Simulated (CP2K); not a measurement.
Two runs for the C K edge of isoxazole. Run A: CP2K XAS_TDP, all-electron GAPW, PBEh(45%), aug-cc-pVDZ, TDA, no relativity. Run B differs in one setting.

First lines with a strength over 0.0015. A:

```
                     atom  energy (eV)  states  strength, one atom
 C1 (bonded to 2 C and H)       282.06       1              0.0375
                                283.81       1              0.0160
                                284.40       1              0.0106
                                285.69       1              0.0023
                                286.05       1              0.0022
C2 (bonded to C, O and H)       282.43       1              0.0578
                                286.03       1              0.0158
                                286.81       1              0.0032
                                286.91       1              0.0106
                                287.12       1              0.0049
C5 (bonded to C, N and H)       281.96       1              0.0526
                                285.17       1              0.0092
                                285.28       1              0.0119
                                286.25       1              0.0020
                                286.56       1              0.0017
```

B:

```
                     atom  energy (eV)  states  strength, one atom
 C1 (bonded to 2 C and H)       288.10       1              0.0367
                                289.85       1              0.0156
                                290.43       1              0.0104
                                291.72       1              0.0023
                                292.08       1              0.0022
C2 (bonded to C, O and H)       288.38       1              0.0566
                                291.98       1              0.0155
                                292.75       1              0.0032
                                292.86       1              0.0104
                                293.07       1              0.0048
C5 (bonded to C, N and H)       288.11       1              0.0515
                                291.32       1              0.0090
                                291.42       1              0.0117
                                292.39       1              0.0020
                                292.70       1              0.0017
```

**Question.** Which was it: GW2X switched on, scalar relativity switched on, the functional, the basis?

GW2X switched on. GW2X shifts an atom's lines together and keeps their spacings. Against PBEh(45%) in aug-cc-pVDZ, the leading lines move by +6.04 eV (C1, to 288.10), +5.95 eV (C2, to 288.38) and +6.15 eV (C5, to 288.11).

Run times and hardware (CP2K, core-level spectrum, PBEh(45%), all-electron, C3H3NO, 8 atoms, basis aug-cc-pVDZ): 2 runs, 25 to 61 s each, on 2 threads of Arm Neoverse V1, shared host.

[Banner, clock and machine lines of the logs are left out without a mark of their own.]

[Logs are printed without paths, hosts, clocks, repeated set-up lines and the standing remarks that a program may print on its own settings, such as how far it seeks lower states.]

[Hosts, paths, dates, database ids (printed as entryN), source tags and the programs' standing remarks are cut or masked in the printed files.]
